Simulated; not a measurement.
# 1T-HfSSe monolayer: dipole of the cell against applied field, fitted and tested on a withheld row

System: 1T-HfSSe monolayer, 1 Se, 1 Hf and 1 S in the cell. Cell as run: a = 3.675, b = 3.675, c = 21.037 Å, angles 90.0, 90.0, 120.0°, 3 atoms. From the study “1T-HfSSe monolayer in a perpendicular field”.

Method: plane-wave DFT, PBE-D3(BJ), built-in PAW; response to a field along the normal, atoms held. The program's warnings: xc potential rough in thin density. Semilocal functionals give gaps that are too small, and excitons are not included. The field series itself is without spin-orbit coupling.

The table, with one value held back:

| applied field (V/Å) | dipole of the cell (e·Å) |
| --- | --- |
| -0.25 | -0.0795 |
| -0.03 | -0.0089 |
| 0 | 0.0008 |
| 0.03 | 0.0104 |
| 0.15 | ? |
| 0.25 | 0.0810 |

**Question.** Fit the rows given and predict the dipole of the cell at applied field = 0.15 V/Å.

**Law.** In a weak field the induced dipole is proportional to the field, so the points should lie on a straight line whose intercept is the permanent dipole. In symbols, p = c0 + c1 F, with dipole of the cell in e·Å.

**Fit.** Least squares on 5 rows: the means are 0 for F and 7.6000e-4 for the value; the sums about the means are Sxx = 0.1268 and Sxy = 0.040704. So c1 = Sxy/Sxx = 0.321009 and c0 = 7.6000e-4 − c1 × 0 = 7.6000e-4.

```
applied field (V/Å)  computed       fit  computed − fit
              -0.25   -0.0795  -0.07949        -0.00001
              -0.03   -0.0089  -0.00887        -0.00003
                  0    0.0008   0.00076         0.00004
               0.03    0.0104   0.01039         0.00001
               0.25    0.0810   0.08101        -0.00001
```

The slope, 0.321 e Å²/V, is the response of the cell; times 14.40 eV Å it is a polarisability volume α of 4.62 Å³. Over the cell's area of 11.69 Å², 4πα/A = 4.97 Å, which in a slab model is d (1 − 1/ε).

**Prediction.** At applied field = 0.15 V/Å the law predicts 0.04891 e·Å. The computed value is 0.0489 e·Å, within one unit of its last digit of the prediction. The row lies between fitted rows, so this is an interpolation. The miss is of the size of the rounding of the printed values.

Measured cost of this study's runs, whether or not they are used above (PBE-D3(BJ), HfSeS, 3 atoms, k-mesh 18×18×1, cutoff 420 eV), all on 4 threads of Intel Xeon Platinum 8175M at 2.50GHz (Skylake/Cascade Lake), shared host:

| run | runs | wall time |
| --- | --- | --- |
| SCF, bands and DOS | 2 | 23 to 24 s each |
| SCF and bands | 4 | 11 to 12 s each |

[Logs are printed without paths, hosts, clocks, repeated set-up lines and the standing remarks that a program may print on its own settings, such as how far it seeks lower states.]

[Hosts, paths, dates, database ids (printed as entryN), source tags and the programs' standing remarks are cut or masked in the printed files.]

[Maps of the electrostatic potential energy from the program leave out the sawtooth potential of an applied field or a dipole correction, so their vacuum need not be flat; planar profiles and work functions include it.]
